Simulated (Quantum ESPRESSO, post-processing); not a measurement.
# F-CC-F chair, 1 layer against a metal electrode, stepped through the charge of the slab, part 3 of 3

Wanted: a table for F-CC-F chair, 1 layer against a metal electrode against the charge of the slab, and what can be fitted to it.

Quantum ESPRESSO 7.5; plane-wave DFT, PBE, GBRV ultrasoft pseudopotentials.

So far. Step 3 (SCF with pw.x, 0 ×10¹³ e/cm²): Inside the slab this potential holds the local part of the pseudopotentials, which can be repulsive at the nuclei; only its value in the vacuum has a meaning of its own. Step 4 (Ground state, 1 ×10¹³ e/cm²): Inside the slab this potential holds the local part of the pseudopotentials, which can be repulsive at the nuclei; only its value in the vacuum has a meaning of its own.

**5. Ground state, -1.5 ×10¹³ e/cm²**

The input, m1.esm.in:

```
&control
  prefix = 'm1.esm'
  outdir = './out'
  pseudo_dir = './pseudo'
  calculation = 'scf'
  tprnfor = .true.
/
&system
  ibrav = 0
  nat = 4
  ntyp = 2
  ecutwfc = 40
  ecutrho = 200
  occupations = 'smearing'
  smearing = 'fd'
  degauss = 0.004
  assume_isolated = 'esm'
  esm_bc = 'bc3'
  tot_charge = -0.00817
/
&electrons
  conv_thr = 1e-08
  mixing_beta = 0.4
  electron_maxstep = 120
  mixing_mode = 'plain'
  startingpot = 'file'
/
ATOMIC_SPECIES
  F   18.9984  f_pbe_v1.4.uspp.F.UPF
  C   12.0110  c_pbe_v1.2.uspp.F.UPF
CELL_PARAMETERS angstrom
  2.59802650400000 0.00000000000000 0.00000000000000
  -1.29901325200000 2.24995695200000 0.00000000000000
  0.00000000000000 0.00000000000000 19.16666666700000
ATOMIC_POSITIONS crystal
  F   0.666666666700 0.333333333300 0.019628432485
  C   0.666666666700 0.333333333300 0.091598683785
  C   0.333333333300 0.666666666700 0.117096968385
  F   0.333333333300 0.666666666700 0.189067219685
K_POINTS automatic
  36 36 1 0 0 0
```

Launch:

```bash
> cp -r out/m2.esm.save out/m1.esm.save
> OMP_NUM_THREADS=1 mpirun -n 4 pw.x -nk 4 -in m1.esm.in > m1.esm.out
```

Output:

```text
[banner, memory and clock lines left out]
Program PWSCF v.7.5 starts
[...]
Message from routine setup:
[...]
number of electrons       =        22.01
     number of Kohn-Sham states=           15
     kinetic-energy cutoff     =      40.0000  Ry
     charge density cutoff     =     200.0000  Ry
[...]
number of k points=   127  Fermi-Dirac smearing, width (Ry)=  0.0040
[...]
Dense  grid:    35971 G-vectors     FFT dimensions: (  24,  24, 180)
[...]
The initial density is read from file :
[...]
negative rho (up, down):  2.169E-04 0.000E+00
     Starting wfcs are   16 randomized atomic wfcs
[...]
negative rho (up, down):  2.086E-04 0.000E+00
[...]
estimated scf accuracy    <       0.00082221 Ry
[...]
negative rho (up, down):  2.074E-04 0.000E+00
[...]
estimated scf accuracy    <       0.00058248 Ry
[...]
negative rho (up, down):  2.064E-04 0.000E+00
[...]
estimated scf accuracy    <       0.00001108 Ry
[...]
negative rho (up, down):  2.077E-04 0.000E+00
[...]
estimated scf accuracy    <       0.00000572 Ry
[...]
negative rho (up, down):  2.107E-04 0.000E+00
[...]
estimated scf accuracy    <       0.00000089 Ry
[...]
negative rho (up, down):  2.106E-04 0.000E+00
[...]
estimated scf accuracy    <       0.00000357 Ry
[...]
negative rho (up, down):  2.102E-04 0.000E+00
[...]
estimated scf accuracy    <       0.00000025 Ry
[...]
negative rho (up, down):  2.102E-04 0.000E+00
[...]
estimated scf accuracy    <       0.00000006 Ry
[...]
negative rho (up, down):  2.104E-04 0.000E+00
[...]
the Fermi energy is    -3.2632 ev
!    total energy              =    -120.13288619 Ry
     estimated scf accuracy    <          6.1E-09 Ry
     smearing contrib. (-TS)   =      -0.00006202 Ry
     internal energy E=F+TS    =    -120.13282417 Ry
[...]
one-electron contribution =   -7528.01540708 Ry
     hartree contribution      =    3767.74945075 Ry
     xc contribution           =     -25.87556994 Ry
     ewald contribution        =    3666.00870209 Ry
     convergence has been achieved in   9 iterations
     negative rho (up, down):  2.104E-04 0.000E+00
[...]
Total force =     0.007178     Total SCF correction =     0.000488
[...]
```

Elapsed: 46 s, on 4 MPI ranks of Arm Neoverse V1, shared host; peak memory 0.35 GiB.

Numbers from this step:

| Property | Result |
| --- | --- |
| Fermi energy | -3.263 eV |
| vacuum line at the lower end of the cell, over the Fermi level | 4.740 eV |
| slope of the potential above | -0.2527 eV/Å |
| vacuum line at the upper end of the cell, over the Fermi level | 3.263 eV |

Inside the slab this potential holds the local part of the pseudopotentials, which can be repulsive at the nuclei; only its value in the vacuum has a meaning of its own.

**6. SCF with pw.x, -3 ×10¹³ e/cm²**

m0.esm.in is the input of step 5 with these lines changed:

```diff
@@ -1,3 +1,3 @@
 &control
-  prefix = 'm1.esm'
+  prefix = 'm0.esm'
   outdir = './out'
@@ -18,3 +18,3 @@
   esm_bc = 'bc3'
-  tot_charge = -0.00817
+  tot_charge = -0.01634
 /
```

Launch:

```bash
> cp -r out/m1.esm.save out/m0.esm.save
> OMP_NUM_THREADS=1 mpirun -n 4 pw.x -nk 4 -in m0.esm.in > m0.esm.out
```

Output:

```text
[banner, memory and clock lines left out]
Program PWSCF v.7.5 starts
[...]
Message from routine setup:
[...]
number of electrons       =        22.02
     number of Kohn-Sham states=           15
     kinetic-energy cutoff     =      40.0000  Ry
     charge density cutoff     =     200.0000  Ry
[...]
number of k points=   127  Fermi-Dirac smearing, width (Ry)=  0.0040
[...]
Dense  grid:    35971 G-vectors     FFT dimensions: (  24,  24, 180)
[...]
The initial density is read from file :
[...]
negative rho (up, down):  2.105E-04 0.000E+00
     Starting wfcs are   16 randomized atomic wfcs
[...]
negative rho (up, down):  2.009E-04 0.000E+00
[...]
estimated scf accuracy    <       0.00082083 Ry
[...]
negative rho (up, down):  1.996E-04 0.000E+00
[...]
estimated scf accuracy    <       0.00057495 Ry
[...]
negative rho (up, down):  1.976E-04 0.000E+00
[...]
estimated scf accuracy    <       0.00001070 Ry
[...]
negative rho (up, down):  1.988E-04 0.000E+00
[...]
estimated scf accuracy    <       0.00000531 Ry
[...]
negative rho (up, down):  2.015E-04 0.000E+00
[...]
estimated scf accuracy    <       0.00000090 Ry
[...]
negative rho (up, down):  2.009E-04 0.000E+00
[...]
estimated scf accuracy    <       0.00000358 Ry
[...]
negative rho (up, down):  2.007E-04 0.000E+00
[...]
estimated scf accuracy    <       0.00000025 Ry
[...]
negative rho (up, down):  2.007E-04 0.000E+00
[...]
estimated scf accuracy    <       0.00000007 Ry
[...]
negative rho (up, down):  2.009E-04 0.000E+00
[...]
the Fermi energy is    -1.7596 ev
!    total energy              =    -120.13439407 Ry
     estimated scf accuracy    <          6.9E-09 Ry
     smearing contrib. (-TS)   =      -0.00008416 Ry
     internal energy E=F+TS    =    -120.13430992 Ry
[...]
one-electron contribution =   -7530.32395710 Ry
     hartree contribution      =    3770.06281606 Ry
     xc contribution           =     -25.88187098 Ry
     ewald contribution        =    3666.00870209 Ry
     convergence has been achieved in   9 iterations
     negative rho (up, down):  2.009E-04 0.000E+00
[...]
Total force =     0.013486     Total SCF correction =     0.000500
[...]
```

The job ended after 41 s (4 MPI ranks; peak memory 0.35 GiB).

Read from the output:

| Item | Value |
| --- | --- |
| Fermi energy | -1.760 eV |
| vacuum line at the lower end of the cell, over the Fermi level | 4.706 eV |
| slope of the potential above | -0.5056 eV/Å |
| vacuum line at the upper end of the cell, over the Fermi level | 1.760 eV |

Inside the slab this potential holds the local part of the pseudopotentials, which can be repulsive at the nuclei; only its value in the vacuum has a meaning of its own.

**7. The series side by side**

The series in one table:

| the charge of the slab (positive: electrons removed) | electrode's level over the Fermi level (eV) | far face's level over the Fermi level (eV) | field in the gap (eV/Å) |
| --- | --- | --- | --- |
| -3 ×10¹³ e/cm² | 1.76 | 4.706 | -0.5056 |
| -1.5 ×10¹³ e/cm² | 3.263 | 4.74 | -0.2527 |
| 0 ×10¹³ e/cm² | 6.257 | 6.257 | 0.0002476 |
| 1 ×10¹³ e/cm² | 8.78 | 7.792 | 0.169 |
| 2 ×10¹³ e/cm² | 9.793 | 7.821 | 0.3374 |
| 3 ×10¹³ e/cm² | 10.79 | 7.834 | 0.5062 |
| 4.5 ×10¹³ e/cm² | 12.28 | 7.844 | 0.7591 |
| 6 ×10¹³ e/cm² | 13.76 | 7.847 | 1.012 |
| 7 ×10¹³ e/cm² | 14.75 | 7.849 | 1.181 |
| 8 ×10¹³ e/cm² | 15.73 | 7.849 | 1.35 |

**8. The arithmetic**

Last interval: C = Δσ/ΔV = 0.00093 e/Å² / 0.985 V × 1602 = 1.52 µF/cm².

**9. What came out**

| Property | Result |
| --- | --- |
| mean capacitance at positive charge | 1.37 μF/cm² |
| effective gap ε₀/C | 6.45 Å |
| top atoms to electrode | 5.96 Å |

In words: The series holds 10 members; mean capacitance at positive charge: 1.37 μF/cm²; effective gap ε₀/C: 6.45 Å; top atoms to electrode: 5.96 Å (PBE, GBRV ultrasoft). Interval by interval C lies between 0.59 and 1.52 µF/cm², least between 0 and 1×10¹³ e/cm², where the slab has few states at the Fermi level. The far face's level moves by 3.14 eV over the series, so the slab's own states take part of the voltage. The labels count charge on the starting cell; on the relaxed cell the densities are 0.932 times as large. Vacuum fills the gap; ions don't answer the charge; added electrons can spill towards the electrode at the most negative charges.

[Logs are printed without paths, hosts, clocks, repeated set-up lines and the standing remarks that a program may print on its own settings, such as how far it seeks lower states.]

[Hosts, paths, dates, database ids (printed as entryN), source tags and the programs' standing remarks are cut or masked in the printed files.]

[Maps of the electrostatic potential energy from the unnamed code leave out the sawtooth potential of an applied field or a dipole correction, so their vacuum need not be flat; planar profiles and work functions include it.]
